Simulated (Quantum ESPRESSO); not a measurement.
# Ti (P6_3/mmc): coupling and resistivity with EPW, part 2 of 4

Wanted: λ, Tc and ρ(T) of Ti (P6_3/mmc) from Quantum ESPRESSO and EPW.

Quantum ESPRESSO 7.5; DFT PBE, scalar-relativistic, plane waves, PseudoDojo 0.4.1 norm-conserving pseudopotentials.

So far. Step 2 (Relaxation): The volume ends at 17.39 Å³ an atom, -1.4 % from the start. Step 3 (Ground state): The Fermi level lies at 13.37 eV and the pressure is 0.0083 GPa.

## (4) Phonons on the coarse mesh

ph.x gives the dynamical matrices and the changes of the potential on a coarse q mesh, which EPW interpolates.

The input, ph.in:

```
phonons
&INPUTPH
  prefix       = 'x'
  outdir       = './tmp'
  tr2_ph       = 1.0d-14
  fildyn       = 'x.dyn'
  fildvscf     = 'dvscf'
  ldisp        = .true.
  nq1          = 3
  nq2          = 3
  nq3          = 2
  alpha_mix(1) = 0.5
  amass(1)     = 47.867
/
```

Started as:

```sh
$ OMP_NUM_THREADS=1 mpirun -n 8 ph.x -nk 8 -in ph.in > ph.out
```

The program printed:

```text
[banner, memory and clock lines left out]
Program PHONON v.7.5

     ./tmp/x.save/

     IMPORTANT: XC functional enforced from input :
     Exchange-correlation= PBE
                           (   1   4   3   4   0   0   0)
     Any further DFT definition will be discarded
     Please, verify this is what you really want

     G-vector sticks info

     Reading collected, re-writing distributed wavefunctions in ./tmp/

     Dynamical matrices for ( 3, 3, 2)  uniform grid of q-points
     (   6 q-points):
       N         xq(1)         xq(2)         xq(3)
       1   0.000000000   0.000000000   0.000000000
       2   0.000000000   0.000000000  -0.316814238
       3   0.000000000   0.384900179   0.000000000
       4   0.000000000   0.384900179  -0.316814238
       5   0.333333333   0.577350262   0.000000000
       6   0.333333333   0.577350262  -0.316814238

     Number and degeneracy of irreps per q-point
       N         xq(1)         xq(2)         xq(3)   N irreps
       1   0.000000000   0.000000000   0.000000000       4
        1   2   1   2
       2   0.000000000   0.000000000  -0.316814238       2
        2   4
       3   0.000000000   0.384900179   0.000000000       6
     No degeneracy
       4   0.000000000   0.384900179  -0.316814238       6
     No degeneracy
       5   0.333333333   0.577350262   0.000000000       4
        1   2   2   1
       6   0.333333333   0.577350262  -0.316814238       3
        2   2   2

     Saving dvscf to file. Distribute only q points, not irreducible representations.

     Calculation of q =    0.0000000   0.0000000   0.0000000

Possibly too few bands at point    4   0.00000   0.00000  -0.31681

     phonons

     bravais-lattice index     =            0
     lattice parameter (alat)  =       5.5587  a.u.
     unit-cell volume          =     234.7503 (a.u.)^3
     number of atoms/cell      =            2
     number of atomic types    =            1
     kinetic-energy cut-off    =      84.0000  Ry
     charge density cut-off    =     336.0000  Ry
     convergence threshold     =      1.0E-14
     beta                      =       0.5000
     number of iterations used =            4
     Exchange-correlation= PBE
                           (   1   4   3   4   0   0   0)

     celldm(1)=    5.55866  celldm(2)=    0.00000  celldm(3)=    0.00000
     celldm(4)=    0.00000  celldm(5)=    0.00000  celldm(6)=    0.00000

     crystal axes: (cart. coord. in units of alat)
               a(1) = (  1.0000  0.0000  0.0000 )
               a(2) = ( -0.5000  0.8660  0.0000 )
               a(3) = (  0.0000  0.0000  1.5782 )

     reciprocal axes: (cart. coord. in units 2 pi/alat)
               b(1) = (  1.0000  0.5774 -0.0000 )
               b(2) = (  0.0000  1.1547  0.0000 )
               b(3) = (  0.0000 -0.0000  0.6336 )

     Atoms inside the unit cell:

     Cartesian axes

     site n.  atom      mass           positions (alat units)
        1  Ti     47.8670   tau(    1) = (   -0.00000    0.57735    0.39455  )
        2  Ti     47.8670   tau(    2) = (    0.50000    0.28868    1.18366  )

     Computing dynamical matrix for
                    q = (   0.0000000   0.0000000   0.0000000 )

     25 Sym.Ops. (with q -> -q+G )

     G cutoff =  262.9782  (  24411 G-vectors)     FFT grid: ( 36, 36, 54)

     number of k points=    48  Marzari-Vanderbilt smearing, width (Ry)=  0.0200

     PseudoPot. # 1 for Ti read from file:
     ./pseudo/Ti.upf
     Pseudo is Norm-conserving + core correction, Zval = 12.0
     Using radial grid of 1586 points,  6 beta functions with:
                l(1) =   0
                l(2) =   0
                l(3) =   1
                l(4) =   1
                l(5) =   2
                l(6) =   2

     Mode symmetry, D_6h(6/mmm) point group:

     Atomic displacements:
     There are    4 irreducible representations

     Representation     1      1 modes -  To be done

     Representation     2      2 modes -  To be done

     Representation     3      1 modes -  To be done

     Representation     4      2 modes -  To be done

     Alpha used in Ewald sum =   2.8000

     Representation #   1 mode #   1

     Self-consistent Calculation

     Pert. #  1: Fermi energy shift (Ry) =    -5.7824E-19     3.9183E-39

      thresh= 1.000E-02 alpha_mix =  0.500 |ddv_scf|^2 =  3.423E-04

     Pert. #  1: Fermi energy shift (Ry) =     0.0000E+00     0.0000E+00

      thresh= 1.850E-03 alpha_mix =  0.500 |ddv_scf|^2 =  1.918E-04

     Pert. #  1: Fermi energy shift (Ry) =    -1.8070E-20     4.8979E-40

      thresh= 1.385E-03 alpha_mix =  0.500 |ddv_scf|^2 =  6.665E-08

     Pert. #  1: Fermi energy shift (Ry) =    -3.6140E-20     0.0000E+00

      thresh= 2.582E-05 alpha_mix =  0.500 |ddv_scf|^2 =  2.159E-09

     Pert. #  1: Fermi energy shift (Ry) =     0.0000E+00     0.0000E+00

      thresh= 4.647E-06 alpha_mix =  0.500 |ddv_scf|^2 =  4.450E-11

     Pert. #  1: Fermi energy shift (Ry) =     0.0000E+00     4.7831E-43

      thresh= 6.671E-07 alpha_mix =  0.500 |ddv_scf|^2 =  1.352E-12

     Pert. #  1: Fermi energy shift (Ry) =     0.0000E+00    -2.3915E-43

      thresh= 1.163E-07 alpha_mix =  0.500 |ddv_scf|^2 =  3.831E-15

     End of self-consistent calculation

     Convergence has been achieved

     Representation #   2 modes #   2   3

     Self-consistent Calculation

     Pert. #  1: Fermi energy shift (Ry) =     1.8070E-19     6.7346E-40
     Pert. #  2: Fermi energy shift (Ry) =     7.2280E-20    -1.9592E-39

      thresh= 1.000E-02 alpha_mix =  0.500 |ddv_scf|^2 =  3.771E-06

     Pert. #  1: Fermi energy shift (Ry) =     7.2280E-20     3.8265E-42
     Pert. #  2: Fermi energy shift (Ry) =    -5.4210E-19    -3.0612E-41

      thresh= 1.942E-04 alpha_mix =  0.500 |ddv_scf|^2 =  3.167E-08

     Pert. #  1: Fermi energy shift (Ry) =     1.4456E-19    -7.4736E-44
     Pert. #  2: Fermi energy shift (Ry) =    -5.0596E-19    -1.0463E-42

      thresh= 1.780E-05 alpha_mix =  0.500 |ddv_scf|^2 =  2.634E-09

     Pert. #  1: Fermi energy shift (Ry) =     1.4456E-19     0.0000E+00
     Pert. #  2: Fermi energy shift (Ry) =    -3.2526E-19     0.0000E+00

      thresh= 5.132E-06 alpha_mix =  0.500 |ddv_scf|^2 =  3.081E-11

     Pert. #  1: Fermi energy shift (Ry) =    -1.8070E-20     8.9683E-44
[...]
thresh= 5.551E-07 alpha_mix =  0.500 |ddv_scf|^2 =  3.761E-13

[...]
thresh= 6.133E-08 alpha_mix =  0.500 |ddv_scf|^2 =  1.302E-14

[...]
thresh= 1.141E-08 alpha_mix =  0.500 |ddv_scf|^2 =  8.555E-16

     End of self-consistent calculation

     Convergence has been achieved

     Representation #   3 mode #   4

[...]
Representation #   3 modes #   4   5

     Self-consistent Calculation

[...]
End of self-consistent calculation

     Convergence has been achieved

     Representation #   4 mode #   6

     Self-consistent Calculation

[...]
End of self-consistent calculation

     Convergence has been achieved

     Number of q in the star =    2
     List of q in the star:
          1   0.333333333   0.577350262   0.000000000
          2  -0.333333333  -0.577350262   0.000000000

     Diagonalizing the dynamical matrix

     q = (    0.333333333   0.577350262   0.000000000 )

 **************************************************************************
     freq (    1) =       5.247457 [THz] =     175.036336 [cm-1]
     freq (    2) =       5.247457 [THz] =     175.036337 [cm-1]
     freq (    3) =       6.011138 [THz] =     200.509995 [cm-1]
     freq (    4) =       6.011139 [THz] =     200.510020 [cm-1]
     freq (    5) =       6.661077 [THz] =     222.189601 [cm-1]
     freq (    6) =       8.436732 [THz] =     281.419091 [cm-1]
 **************************************************************************

     Calculation of q =    0.3333333   0.5773503  -0.3168142

     G-vector sticks info

     Title:
     phonons

     bravais-lattice index     =            0
     lattice parameter (alat)  =       5.5587  a.u.
     unit-cell volume          =     234.7503 (a.u.)^3
     number of atoms/cell      =            2
     number of atomic types    =            1
     number of electrons       =        24.00
     number of Kohn-Sham states=           16
     kinetic-energy cutoff     =      84.0000  Ry
     charge density cutoff     =     336.0000  Ry
     Exchange-correlation= PBE
                           (   1   4   3   4   0   0   0)

     celldm(1)=   5.558659  celldm(2)=   0.000000  celldm(3)=   0.000000
     celldm(4)=   0.000000  celldm(5)=   0.000000  celldm(6)=   0.000000

     crystal axes: (cart. coord. in units of alat)
               a(1) = (   1.000000   0.000000   0.000000 )
               a(2) = (  -0.500000   0.866025   0.000000 )
               a(3) = (   0.000000   0.000000   1.578212 )

     reciprocal axes: (cart. coord. in units 2 pi/alat)
               b(1) = (  1.000000  0.577350 -0.000000 )
               b(2) = (  0.000000  1.154701  0.000000 )
               b(3) = (  0.000000 -0.000000  0.633628 )

     PseudoPot. # 1 for Ti read from file:
     ./pseudo/Ti.upf
     Pseudo is Norm-conserving + core correction, Zval = 12.0
     Using radial grid of 1586 points,  6 beta functions with:
                l(1) =   0
                l(2) =   0
                l(3) =   1
                l(4) =   1
                l(5) =   2
                l(6) =   2

     atomic species   valence    mass     pseudopotential
     Ti               12.00    47.86700     Ti( 1.00)

     24 Sym. Ops., with inversion, found

   Cartesian axes

     site n.     atom                  positions (alat units)
         1        Ti     tau(   1) = (  -0.0000000   0.5773503   0.3945530  )
         2        Ti     tau(   2) = (   0.5000001   0.2886751   1.1836589  )

     number of k points=   152  Marzari-Vanderbilt smearing, width (Ry)=  0.0200

     Number of k-points >= 100: set verbosity='high' to print them.

     Dense  grid:    24411 G-vectors     FFT dimensions: (  36,  36,  54)

     The potential is recalculated from file :
     ./tmp/_ph0/x.q_6/x.save/charge-density

     Starting wfcs are   20 atomic wfcs

     Band Structure Calculation
     Davidson diagonalization with overlap

     ethr =  4.17E-11,  avg # of iterations = 20.6

     End of band structure calculation

     Number of k-points >= 100: set verbosity='high' to print the bands.

     the Fermi energy is    13.3698 ev

     Writing config to output data dir ./tmp/_ph0/x.q_6/x.save/ :
     XML data file

Possibly too few bands at point    7   0.00000   0.00000  -0.31681

     phonons

     bravais-lattice index     =            0
     lattice parameter (alat)  =       5.5587  a.u.
     unit-cell volume          =     234.7503 (a.u.)^3
     number of atoms/cell      =            2
     number of atomic types    =            1
     kinetic-energy cut-off    =      84.0000  Ry
     charge density cut-off    =     336.0000  Ry
     convergence threshold     =      1.0E-14
     beta                      =       0.5000
     number of iterations used =            4
     Exchange-correlation= PBE
                           (   1   4   3   4   0   0   0)

     celldm(1)=    5.55866  celldm(2)=    0.00000  celldm(3)=    0.00000
     celldm(4)=    0.00000  celldm(5)=    0.00000  celldm(6)=    0.00000

     crystal axes: (cart. coord. in units of alat)
               a(1) = (  1.0000  0.0000  0.0000 )
               a(2) = ( -0.5000  0.8660  0.0000 )
               a(3) = (  0.0000  0.0000  1.5782 )

     reciprocal axes: (cart. coord. in units 2 pi/alat)
               b(1) = (  1.0000  0.5774 -0.0000 )
               b(2) = (  0.0000  1.1547  0.0000 )
               b(3) = (  0.0000 -0.0000  0.6336 )

     Atoms inside the unit cell:

     Cartesian axes

     site n.  atom      mass           positions (alat units)
        1  Ti     47.8670   tau(    1) = (   -0.00000    0.57735    0.39455  )
        2  Ti     47.8670   tau(    2) = (    0.50000    0.28868    1.18366  )

     Computing dynamical matrix for
                    q = (   0.3333333   0.5773503  -0.3168142 )

     12 Sym.Ops. (no q -> -q+G )

     G cutoff =  262.9782  (  24411 G-vectors)     FFT grid: ( 36, 36, 54)

     number of k points=   152  Marzari-Vanderbilt smearing, width (Ry)=  0.0200

     PseudoPot. # 1 for Ti read from file:
     ./pseudo/Ti.upf
     Pseudo is Norm-conserving + core correction, Zval = 12.0
     Using radial grid of 1586 points,  6 beta functions with:
                l(1) =   0
                l(2) =   0
                l(3) =   1
                l(4) =   1
                l(5) =   2
                l(6) =   2

     Atomic displacements:
     There are    3 irreducible representations

     Representation     1      2 modes -  To be done

     Representation     2      2 modes -  To be done

     Representation     3      2 modes -  To be done

     Alpha used in Ewald sum =   2.8000

     Representation #   1 modes #   1   2

     Self-consistent Calculation

[...]
End of self-consistent calculation

     Convergence has been achieved

     Representation #   2 modes #   3   4

     Self-consistent Calculation

[...]
thresh= 4.004E-08 alpha_mix =  0.500 |ddv_scf|^2 =  4.488E-15

     End of self-consistent calculation

     Convergence has been achieved

     Representation #   3 modes #   5   6

     Self-consistent Calculation

      thresh= 1.000E-02 alpha_mix =  0.500 |ddv_scf|^2 =  2.530E-05

      thresh= 5.030E-04 alpha_mix =  0.500 |ddv_scf|^2 =  5.370E-06

      thresh= 2.317E-04 alpha_mix =  0.500 |ddv_scf|^2 =  7.542E-09

      thresh= 8.684E-06 alpha_mix =  0.500 |ddv_scf|^2 =  6.774E-10

      thresh= 2.603E-06 alpha_mix =  0.500 |ddv_scf|^2 =  9.261E-12

      thresh= 3.043E-07 alpha_mix =  0.500 |ddv_scf|^2 =  7.080E-13

      thresh= 8.414E-08 alpha_mix =  0.500 |ddv_scf|^2 =  7.368E-15

     End of self-consistent calculation

     Convergence has been achieved

     Number of q in the star =    2
     List of q in the star:
          1   0.333333333   0.577350262  -0.316814238
          2  -0.333333333  -0.577350262   0.316814238

     Diagonalizing the dynamical matrix

     q = (    0.333333333   0.577350262  -0.316814238 )

 **************************************************************************
     freq (    1) =       2.247707 [THz] =      74.975442 [cm-1]
     freq (    2) =       2.247707 [THz] =      74.975442 [cm-1]
     freq (    3) =       7.517071 [THz] =     250.742501 [cm-1]
     freq (    4) =       7.517071 [THz] =     250.742501 [cm-1]
     freq (    5) =       7.933012 [THz] =     264.616810 [cm-1]
     freq (    6) =       7.933012 [THz] =     264.616810 [cm-1]
 **************************************************************************
```

It took 29 min on 8 MPI ranks of Arm Neoverse V1, shared host.

Numbers from this step:

- lowest frequency off the zone centre: 74.98 cm⁻¹
- largest magnitude of the acoustic modes at the zone centre, before the sum rule: 10.11 cm⁻¹

Frequencies at the irreducible wavevectors:

```
    q1      q2    q3  star  mode 1 (cm⁻¹)  mode 2 (cm⁻¹)  mode 3 (cm⁻¹)  mode 4 (cm⁻¹)  mode 5 (cm⁻¹)  mode 6 (cm⁻¹)
     0       0     0     1            5.3           10.1           10.1          132.9          132.9          191.3
     0       0  -0.5     1           96.8           96.8           96.8           96.8          189.1          189.1
     0  0.3333     0     6           93.8            113          202.9          204.3          214.4          242.8
     0  0.3333  -0.5     6          162.9          162.9          165.7          165.7          254.5          254.5
0.3333  0.3333     0     2            175            175          200.5          200.5          222.2          281.4
0.3333  0.3333  -0.5     2             75             75          250.7          250.7          264.6          264.6
```

The lowest mode off the zone centre lies at 75.0 cm⁻¹ and the highest of all solved modes at 281 cm⁻¹, so the solved wavevectors are stable. The acoustic modes at the centre lie within 10 cm⁻¹ of zero before the sum rule is imposed.

## (5) Bands for the check

Bands on a path serve later as the test of the Wannier interpolation; inside the frozen window, points that lie on the coarse mesh match by construction, and those between them test it.

The input, bands.in:

```
&CONTROL
  calculation = 'bands'
  prefix      = 'x'
  outdir      = './tmp'
  pseudo_dir  = './pseudo'
  verbosity   = 'high'
/
&SYSTEM
  ibrav       = 0
  nat         = 2
  ntyp        = 1
  ecutwfc     = 84.0
  occupations = 'smearing'
  smearing    = 'mv'
  degauss     = 0.02
  nbnd        = 54
/
&ELECTRONS
  conv_thr = 1.0d-10
/
ATOMIC_SPECIES
 Ti     47.8670  Ti.upf
CELL_PARAMETERS angstrom
     2.941515900    0.000000000    0.000000000
    -1.470757900    2.547427500    0.000000000
     0.000000000    0.000000000    4.642335400
ATOMIC_POSITIONS crystal
 Ti     0.333333300   0.666666700   0.250000000
 Ti     0.666666700   0.333333300   0.750000000
K_POINTS crystal
47
 0.00000000 0.00000000 0.00000000 0.02127660
 0.04545455 0.00000000 0.00000000 0.02127660
 0.09090909 0.00000000 0.00000000 0.02127660
 0.13636364 0.00000000 0.00000000 0.02127660
[the list of k-points goes on]
```

Started as:

```sh
$ OMP_NUM_THREADS=1 mpirun -n 8 pw.x -nk 8 -in bands.in > bands.out
```

The program printed:

```text
[banner, memory and clock lines left out]
[...]
number of Kohn-Sham states=           54
```

Run time: 14 s. Hardware: 8 MPI ranks; 1.9 min of CPU time.

## (6) States on the coarse mesh

Wannier functions need the states on a full uniform k mesh, and the couplings need it to be a multiple of the q mesh.

The input, nscf.in:

```
&CONTROL
  calculation = 'nscf'
  prefix      = 'x'
  outdir      = './tmp'
  pseudo_dir  = './pseudo'
  verbosity   = 'high'
/
&SYSTEM
  ibrav       = 0
  nat         = 2
  ntyp        = 1
  ecutwfc     = 84.0
  occupations = 'smearing'
  smearing    = 'mv'
  degauss     = 0.02
  nbnd        = 54
/
&ELECTRONS
  conv_thr = 1.0d-11
/
ATOMIC_SPECIES
 Ti     47.8670  Ti.upf
CELL_PARAMETERS angstrom
     2.941515900    0.000000000    0.000000000
    -1.470757900    2.547427500    0.000000000
     0.000000000    0.000000000    4.642335400
ATOMIC_POSITIONS crystal
 Ti     0.333333300   0.666666700   0.250000000
 Ti     0.666666700   0.333333300   0.750000000
K_POINTS crystal
486
 0.00000000 0.00000000 0.00000000 0.00205761
 0.00000000 0.00000000 0.16666667 0.00205761
 0.00000000 0.00000000 0.33333333 0.00205761
 0.00000000 0.00000000 0.50000000 0.00205761
[the list of k-points goes on]
```

Started as:

```sh
$ OMP_NUM_THREADS=1 mpirun -n 8 pw.x -nk 8 -in nscf.in > nscf.out
```

The program printed:

```text
[banner, memory and clock lines left out]
[...]
number of Kohn-Sham states=           54
     the Fermi energy is    13.3698 ev
```

It took 2.5 min on 8 MPI ranks; 20 min of CPU time.

(Part 2 of 4 ends here.)

[The logs of pw.x and epw.x are selected lines.]

[Logs are printed without paths, hosts, clocks, repeated set-up lines and the standing remarks that a program may print on its own settings, such as how far it seeks lower states.]

[Hosts, paths, dates, database ids (printed as entryN), source tags and the programs' standing remarks are cut or masked in the printed files.]
